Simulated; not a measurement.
# A ladder of settings on 2H-TaSe2 hexagonal flake, bare edges (36 atoms), part 2 of 3

One fixed geometry of 2H-TaSe2 hexagonal flake, bare edges (36 atoms) is solved on a ladder of settings. A setting counts as converged where the r.m.s. difference of forces stays under 1 % of the r.m.s. force.

Kohn-Sham DFT, PBE, PAW (set soft_2, large core), plane waves.

The cell: 24 Se and 12 Ta. Beside vacuum, support functions can miss their usual error bounds without a warning. The main run has no spin polarisation. Spin–orbit coupling is left out.

So far. Step 4 (Own harder PAW set (580 eV)): Forces differ from the reference by 4.5 meV/Å r.m.s., 0.45 % of their size. It took 1.8 min and 22 cycles; the reference's time can't be set against it, since the two runs asked for unlike analyses. Step 5 (Functional PBEsol): Forces differ from the reference by 220 meV/Å r.m.s., 22 % of their size.

## Step 6: Cutoff 600 eV

A higher cutoff tests whether the basis of the reference is converged. It goes from 420 to 600 eV.

This step: Kohn-Sham DFT, PBE, PAW (set soft_2, large core), plane waves.

Input file input.yaml:

```yaml
crystal:
  lattice:
    - [19.90156, 0.0, 0.0]
    - [0.0, 20.29, 0.0]
    - [0.0, 0.0, 13.34]
  atoms:
    [... the 36 atom lines of step 2 ...]
kpoints:
  mp_grid: { grid: [1, 1, 1] }
hamiltonian:
  xc: pbe
  pseudopotentials: { kind: paw, core: large }
scf:
  occupations: { method: gaussian, width: 0.05 }
output:
  forces: true
  populations: true
  dos:
    method: { smearing: { sigma: 0.15 } }
    de: 0.1
    projected: { site_lists: { Se: [Se], Ta: [Ta] } }
  eigenvalues: true
basis:
  ecutwfc: "600 eV"
```

The run is started by

```console
$ dft run input.yaml --threads 8 --pin off --max-ram 15872MiB --backend cpu --events-out ev --progress --plain --runs-dir out
```

Numbers of over 12 decimals in the logs are rounded to 6 here.

Log:

```text
[...]
Crystal: 36 atoms, lattice volume = 5386.727 Å³
Basis set: ecut = 600 eV, 179819 PW (Γ), exchange–correlation on 320×360×216 points (8 copies of the dense FFT grid, shifted against one another)
Bands: 186, of which v1, the nominal top of the filled ones, is band 150 counted from 1 (149 counted from 0)
Symmetry: 1 space group operations
[...]
k-points: 1
[...]
SCF iter   1: F=—  HF=-181087.157742 eV  |F-HF|=—  |Δ(HF+E_count)|=         —  Δρ=2.07e-2  dr2=9.04e1  ethr=3.10e-3  ⟨swp⟩=8.0  Hψ=970  notcnv=0
[...]
SCF iter  20: F=—  HF=-181071.809099 eV  |F-HF|=—  |Δ(HF+E_count)|=   1.11e-8  Δρ=1.04e-6  dr2=2.14e-7  ethr=1.63e-10  ⟨swp⟩=2.0  Hψ=227  notcnv=0  defer=25
SCF iter  21: F=-181071.809099 eV  HF=-181071.809099 eV  |F-HF|=7.74e-8  |Δ(HF+E_count)|=   4.05e-9  Δρ=6.67e-7  dr2=9.62e-8  ethr=3.33e-11  ⟨swp⟩=20.0  Hψ=1123  notcnv=0
SCF 1 converged in 21 iterations: F = -181071.809099 eV  dr2 = 9.62e-8
[...]
SCF converged after 21 iterations
Free energy (F): -181071.809099 eV
[...]
Internal energy: -181071.730725 eV  (E = F + TS)
E sigma→0 (E₀):  -181071.769912 eV
Entropy (-TS):   -0.078374 eV (-2.177 meV/atom)
Fermi energy:    -2.681239 eV
[...]
Σ components = -181071.809099   (vs F -181071.809099, Δ=0.00e0)
--- Forces (eV/Å), atoms counted from 1 ---
  atom   1  Se     0.99267082    -0.57381413    -0.13376825
  atom   2  Se     0.94410146    -0.46811366     0.17268752
  atom   3  Ta     3.14810844    -1.60020491     0.07171059
  atom   4  Se    -0.59989536     0.60905912    -0.35615279
[...]
atom  36  Ta    -0.89413239    -3.78408756    -0.08837930
  max |Σ_I F_I| component: 8.94e-5 eV/Å
--- Band table (eV) ---
[...]
--- Löwdin populations: 36 sites ---
  site symbol       q [e]
     0     Se      6.2902
     1     Se      6.3097
     2     Ta     12.3376
[...]
35     Ta     12.3310
  spilling = 0.007722 (of n_electrons = 300.000000)
```

Wall time 52 s (8 threads of Arm Neoverse V1, shared host); peak memory 6.3 GiB; 6.6 min of CPU time.

Forces differ from the reference by 0.19 meV/Å r.m.s., 0.018 % of their size, well within a tolerance of 1 %; the energy by -0.67 meV/atom. It took 52 s and 21 cycles; the reference's time can't be set against it, since the two runs asked for unlike analyses.

## Step 7: Support functions medium

The cell is solved in localised support functions.

This step: Kohn-Sham DFT, PBE, PAW (set soft_2, large core), localised support functions (medium).

input.yaml, the sections that differ from step 6:

```yaml
scf:
  occupations: { method: gaussian, width: 0.05 }
  eigensolver: { kind: { support_functions: { accuracy: medium } } }
  mixing: { beta: 0.4 }
  max_iter: 150
output:
  forces: true
  populations: true
  dos:
    method: { smearing: { sigma: 0.1 } }
    de: 0.1
    projected: { site_lists: { Se: [Se], Ta: [Ta] } }
  eigenvalues: true
# crystal, kpoints, hamiltonian: as in step 6
# basis: removed
```

Log:

```text
Warning: scf.eigensolver.kind.support_functions: disabling space-group detection — the functions' gradient is summed over unrotated k-points, so no spatial operation reduces the k-mesh or symmetrises the density; time reversal is kept, so that k and −k are solved as one point where they differ and the mesh holds both, and exact exchange and, on two spinor components, a DFT+U term hold to it where the run has them: [...]
settings of this run that can trade accuracy for cost: scf.eigensolver.kind.support_functions [...]
[...]
Crystal: 36 atoms, lattice volume = 5386.727 Å³
Basis set: ecut = 420 eV, 105293 PW (Γ), exchange–correlation on 270×288×180 points (8 copies of the dense FFT grid, shifted against one another)
Bands: 180, of which v1, the nominal top of the filled ones, is band 150 counted from 1 (149 counted from 0)
Symmetry: 1 space group operations
k-points: 1
[...]
SCF iter   1: F=—  HF=-181060.994746 eV  |F-HF|=—  |Δ(HF+E_count)|=         —  Δρ=2.06e-2  dr2=8.57e1  ethr=1.00e-1
[...]
SCF iter  24: F=—  HF=-181071.809944 eV  |F-HF|=—  |Δ(HF+E_count)|=   1.09e-4  Δρ=2.35e-6  dr2=1.15e-6  ethr=8.68e-10  κ⁻¹=1.2e-4(r=7)
SCF iter  25: F=-181071.810135 eV  HF=-181071.810088 eV  |F-HF|=4.74e-5  |Δ(HF+E_count)|=   1.43e-4  Δρ=1.41e-6  dr2=5.25e-7  ethr=3.85e-10
SCF 1 converged in 25 iterations: F = -181071.811264 eV  dr2 = 5.25e-7
[...]
output.dos: on the support functions the solved levels are converged up to 1.213 eV from the Fermi level, so that the curves end at 0.583 eV, below the run's highest bands: a larger scf.n_extra_bands or scf.max_iter (beside forces or a stress its default or more) can extend them
SCF converged after 25 iterations
Stability not checked: this state was not tested for a lower state beside it, because the mixer in use, unlike msr1, does not test its closes by its own steps (another_mixer; see scf.mixing.algorithm and scf.lower_state_search)
Free energy (F): -181071.811264 eV
[...]
Internal energy: -181071.732900 eV  (E = F + TS)
E sigma→0 (E₀):  -181071.772082 eV
Entropy (-TS):   -0.078364 eV (-2.177 meV/atom)
Fermi energy:    -2.680995 eV
[...]
Σ components = -181071.811264   (vs F -181071.811264, Δ=0.00e0)
--- Forces (eV/Å), atoms counted from 1 ---
  atom   1  Se     0.99260950    -0.57387542    -0.13356671
  atom   2  Se     0.94415158    -0.46814985     0.17261974
  atom   3  Ta     3.14779714    -1.60065304     0.07172519
  atom   4  Se    -0.59983722     0.60896417    -0.35602480
[...]
atom  36  Ta    -0.89417652    -3.78368598    -0.08838632
  max |Σ_I F_I| component: 5.12e-4 eV/Å
--- Band table (eV) ---
[...]
--- Löwdin populations: 36 sites ---
  site symbol       q [e]
     0     Se      6.2902
     1     Se      6.3096
     2     Ta     12.3376
[...]
35     Ta     12.3310
  spilling = 0.007721 (of n_electrons = 300.000000)
[...]
```

Elapsed: 2 min, on 8 threads; peak memory 5.5 GiB.

The program notes that the band table was not solved further than the SCF left it and it switched symmetry off. Further notices: vacuum switching off with vacuum.

Keys that differ from the reference: support_functions.accuracy = "medium", scf.max_iter = 150 and scf.mixing.beta = 0.4.

Forces differ from the reference by 0.13 meV/Å r.m.s., 0.013 % of their size, well within a tolerance of 1 %; the energy by -0.73 meV/atom. It took 2 min and 25 cycles; the reference's time can't be set against it, since the two runs asked for unlike analyses.

## Step 8: Functional RPBE

This functional strengthens the gradient correction of exchange, which tends to weaken binding against PBE.

This step: Kohn-Sham DFT, RPBE, PAW (set soft_2, large core), plane waves.

input.yaml, the sections that differ from step 7:

```yaml
hamiltonian:
  xc: rpbe
  pseudopotentials: { kind: paw, core: large }
scf:
  occupations: { method: gaussian, width: 0.05 }
output:
  forces: true
  populations: true
  dos:
    method: { smearing: { sigma: 0.08 } }
    de: 0.1
    projected: { site_lists: { Se: [Se], Ta: [Ta] } }
  eigenvalues: true
# crystal, kpoints: as in step 7
```

Log:

```text
[...]
Crystal: 36 atoms, lattice volume = 5386.727 Å³
Basis set: ecut = 420 eV, 105293 PW (Γ), exchange–correlation on 270×288×180 points (8 copies of the dense FFT grid, shifted against one another)
Bands: 186, of which v1, the nominal top of the filled ones, is band 150 counted from 1 (149 counted from 0)
Symmetry: 1 space group operations
[...]
k-points: 1
[...]
SCF iter   1: F=—  HF=-181384.716297 eV  |F-HF|=—  |Δ(HF+E_count)|=         —  Δρ=2.08e-2  dr2=9.04e1  ethr=3.10e-3  ⟨swp⟩=8.0  Hψ=957  notcnv=0
[...]
SCF iter  19: F=—  HF=-181369.929852 eV  |F-HF|=—  |Δ(HF+E_count)|=   5.01e-9  Δρ=1.12e-6  dr2=2.66e-7  ethr=1.77e-10  ⟨swp⟩=2.0  Hψ=173  notcnv=0  defer=25
SCF iter  20: F=-181369.929852 eV  HF=-181369.929852 eV  |F-HF|=6.56e-8  |Δ(HF+E_count)|=   1.02e-8  Δρ=6.74e-7  dr2=9.46e-8  ethr=3.33e-11  ⟨swp⟩=19.0  Hψ=1147  notcnv=0
SCF 1 converged in 20 iterations: F = -181369.929852 eV  dr2 = 9.46e-8
[...]
SCF converged after 20 iterations
Free energy (F): -181369.929852 eV
[...]
Internal energy: -181369.852828 eV  (E = F + TS)
E sigma→0 (E₀):  -181369.891340 eV
Entropy (-TS):   -0.077024 eV (-2.140 meV/atom)
Fermi energy:    -2.600763 eV
[...]
Σ components = -181369.929852   (vs F -181369.929852, Δ=0.00e0)
--- Forces (eV/Å), atoms counted from 1 ---
  atom   1  Se     0.95111083    -0.72686929     0.04865457
  atom   2  Se     0.90886429    -0.62506936    -0.00447532
  atom   3  Ta     2.95659719    -1.64940301     0.07443747
  atom   4  Se    -0.70947251     0.49778185    -0.17907880
[...]
atom  36  Ta    -0.76500807    -3.63486079    -0.08013230
  max |Σ_I F_I| component: 1.20e-4 eV/Å
--- Band table (eV) ---
[...]
--- Löwdin populations: 36 sites ---
  site symbol       q [e]
     0     Se      6.2970
     1     Se      6.3165
     2     Ta     12.3245
[...]
35     Ta     12.3181
  spilling = 0.007798 (of n_electrons = 300.000000)
```

Wall time 31 s (8 threads); peak memory 3.8 GiB.

Forces differ from the reference by 117 meV/Å r.m.s., 12 % of their size.

## Step 9: A changed input

A doubtful change is made on purpose, to see how the program answers.

This step: Kohn-Sham DFT, PBE, PAW (set soft_2, large core), plane waves.

input.yaml, the sections that differ from step 8:

```yaml
hamiltonian:
  xc: pbe
  pseudopotentials: { kind: paw, core: large }
scf:
  occupations: { method: gaussian, width: 0.05 }
  mixing: { algorithm: broyden, beta: 1.5, ndim: 1, preconditioner: none }
  max_iter: 50
output:
  forces: true
# crystal, kpoints: as in step 8
```

Log:

```text
Error: invalid value for `scf.mixing.beta`: must be finite and in (0, 1]; got 1.5
```

It took 0.01 s on 8 threads; peak memory 0.37 GiB.

The run ended with an error.

The program's message: “Error: invalid value for `scf.mixing.beta`: must be finite and in (0, 1]; got 1.5”

The fault in the input: mixing far too strong (scf.mixing). The fix is to take out scf.mixing.

## Step 10: What each setting buys

Each row is set against the plane-wave reference (Kohn-Sham DFT, PBE, PAW (set soft_2, large core), plane waves; r.m.s. force component 1.01 eV/Å). Energies are set beside the reference only for runs with its functional, potentials and electron count. Times are for 8 threads of Arm Neoverse V1, shared host. The reference's time includes ELF and grids, which some other runs skip.

| run | Δ force, r.m.s. (meV/Å) | share of r.m.s. force (%) | Δ energy (meV/atom) | cycles | time | host memory (GiB) |
| --- | --- | --- | --- | --- | --- | --- |
| reference | - | - | - | 21 | 34 s | 3.8 |
| accuracy low | 0.001 | 1.0e-4 | 0 | 21 | 32 s | 3.8 |
| own harder PAW set (580 eV) | 4.51 | 0.446 | - | 22 | 1.8 min | 9.6 |
| functional PBEsol | 220 | 21.7 | - | 21 | 32 s | 3.8 |
| cutoff 600 eV | 0.187 | 0.0184 | -0.670 | 21 | 52 s | 6.3 |
| support functions medium | 0.131 | 0.0129 | -0.730 | 25 | 2 min | 5.5 |
| functional RPBE | 117 | 11.6 | - | 20 | 31 s | 3.8 |

## Step 11: The reference in detail

With the settings judged, the reference run is read for its physics.

Neighbours are counted within 3.02 Å (Se-Ta).

Length of the force by element and coordination:

| element | coordination | atoms | mean length of the force (eV/Å) | spread | least | most |
| --- | --- | --- | --- | --- | --- | --- |
| Se | all | 24 | 1.01 | 0.291 | 0.411 | 1.65 |
| Se | 2 | 12 | 0.993 | 0.0862 | 0.897 | 1.15 |
| Se | 3 | 12 | 1.03 | 0.402 | 0.411 | 1.65 |
| Ta | all | 12 | 2.13 | 1.57 | 0.173 | 3.89 |
| Ta | 4 | 6 | 3.69 | 0.151 | 3.49 | 3.89 |
| Ta | 6 | 6 | 0.571 | 0.251 | 0.173 | 1.00 |

Löwdin charges by element and coordination (they lack the spilled electrons, 0.064 e an atom on average):

| element | coordination | atoms | mean charge (e) | spread | least | most |
| --- | --- | --- | --- | --- | --- | --- |
| Se | all | 24 | -0.239 | 0.0637 | -0.316 | -0.157 |
| Se | 2 | 12 | -0.302 | 0.0076 | -0.316 | -0.290 |
| Se | 3 | 12 | -0.176 | 0.0112 | -0.192 | -0.157 |
| Ta | all | 12 | 0.672 | 0.0573 | 0.596 | 0.762 |
| Ta | 4 | 6 | 0.662 | 0.0036 | 0.656 | 0.669 |
| Ta | 6 | 6 | 0.681 | 0.0798 | 0.596 | 0.762 |

States in the cell by windows of 1 eV, zero at the Fermi level; the larger projections on atomic orbitals stand beside the total:

| from (eV) | to (eV) | total | Se p | Ta d | Ta s | Se s |
| --- | --- | --- | --- | --- | --- | --- |
| -18 | -15 | 0.0 | 0.0 | 0.0 | 0.0 | 0.0 |
| -15 | -14 | 1.4 | 0.0 | 0.0 | 0.5 | 0.9 |
| -14 | -13 | 10.9 | 0.3 | 0.5 | 1.5 | 8.4 |
| -13 | -12 | 24.0 | 0.5 | 2.1 | 1.1 | 20.2 |
| -12 | -11 | 11.7 | 0.1 | 1.3 | 0.0 | 10.3 |
| -11 | -6 | 0.0 | 0.0 | 0.0 | 0.0 | 0.0 |
| -6 | -5 | 8.0 | 5.2 | 1.4 | 0.9 | 0.4 |
| -5 | -4 | 29.8 | 19.7 | 6.1 | 2.1 | 1.4 |
| -4 | -3 | 26.9 | 18.4 | 6.5 | 0.6 | 0.8 |
| -3 | -2 | 33.6 | 23.1 | 9.2 | 0.3 | 0.5 |
| -2 | -1 | 33.7 | 25.5 | 7.0 | 0.2 | 0.4 |
| -1 | 0 | 25.6 | 13.3 | 10.8 | 0.8 | 0.2 |
| 0 | 1 | 20.3 | 3.9 | 13.2 | 1.8 | 0.2 |
| 1 | 2 | 22.2 | 4.1 | 15.5 | 1.3 | 0.1 |

The curve was stored every 0.10 eV, coarse against its broadening of 0.08 eV, so these counts are rough.

The stored curve holds about 206 of the 300 electrons; the rest, give or take the few that broadening carries across the Fermi level, lie in deeper levels below its range.

The levels nearest the highest filled one (over half full), pooled over k-points and spins:

| level less the highest filled one (eV) | occupation |
| --- | --- |
| -0.242 | 2 |
| -0.2 | 2 |
| -0.187 | 2 |
| -0.068 | 1.99 |
| -0.0105 | 1.59 |
| 0 | 1.41 |
| 0.0206 | 0.961 |
| 0.0905 | 0.043 |
| 0.113 | 0.008 |
| 0.163 | 0 |
| 0.451 | 0 |
| 0.462 | 0 |

Electrostatic potential energy in the ac plane at fractional y = 0.330, with atoms of Se and Ta within 0.2 Å of it. With pseudopotentials it is smooth inside the atoms' cores, unlike the true potential.

Values in eV, 13 rows by 16 columns, each cell a mean:
```
  2   2   2   2   2   2   3   3   3   3   2   2   2   2   2   2
  2   2   2   2   2   3   3   3   3   3   2   2   2   2   2   2
  2   2   2   2   2   3   3   3   3   3   2   2   2   2   2   2
  2   2   2   2   2  -1  -2   2   2   2   2  -2  -3   2   2   2
  2   2   2   2   1 -36 -46  -1   1   1   0 -37 -46  -2   0   1
  2   2   2   1   1 -19 -25 -15 -20  -2   0 -19 -25 -16 -19  -2
  2   2   2   1   0   0  -3 -40 -50  -6   0  -2  -5 -42 -49  -7
  2   2   2   1   1 -25 -34 -10 -12  -1   0 -30 -35 -12 -13  -1
  2   2   2   2   1 -30 -39  -1   1   1   0 -31 -35  -1   1   1
  2   2   2   2   2   1   1   2   3   2   2   1   0   2   2   2
  2   2   2   2   2   3   3   3   3   3   2   2   2   2   2   2
  2   2   2   2   2   2   3   3   3   3   2   2   2   2   2   2
  2   2   2   2   2   2   3   3   3   2   2   2   2   2   2   2
```
Columns run along a (16.0 Å, from fractional 0.00 to 0.80 of the cell; values clipped at the 3rd and 97th percentile), rows up along c (13.3 Å). Atoms in or near the plane, at fractional coordinates: Se at (0.30, 0.63), Se at (0.30, 0.37), Ta at (0.40, 0.50), Se at (0.60, 0.63), Se at (0.60, 0.38), Ta at (0.70, 0.50).

(Part 2 of 3 ends here.)

[Logs are printed without paths, hosts, clocks, repeated set-up lines and the standing remarks that a program may print on its own settings, such as how far it seeks lower states.]

[Hosts, paths, dates, database ids (printed as entryN), source tags and the programs' standing remarks are cut or masked in the printed files.]
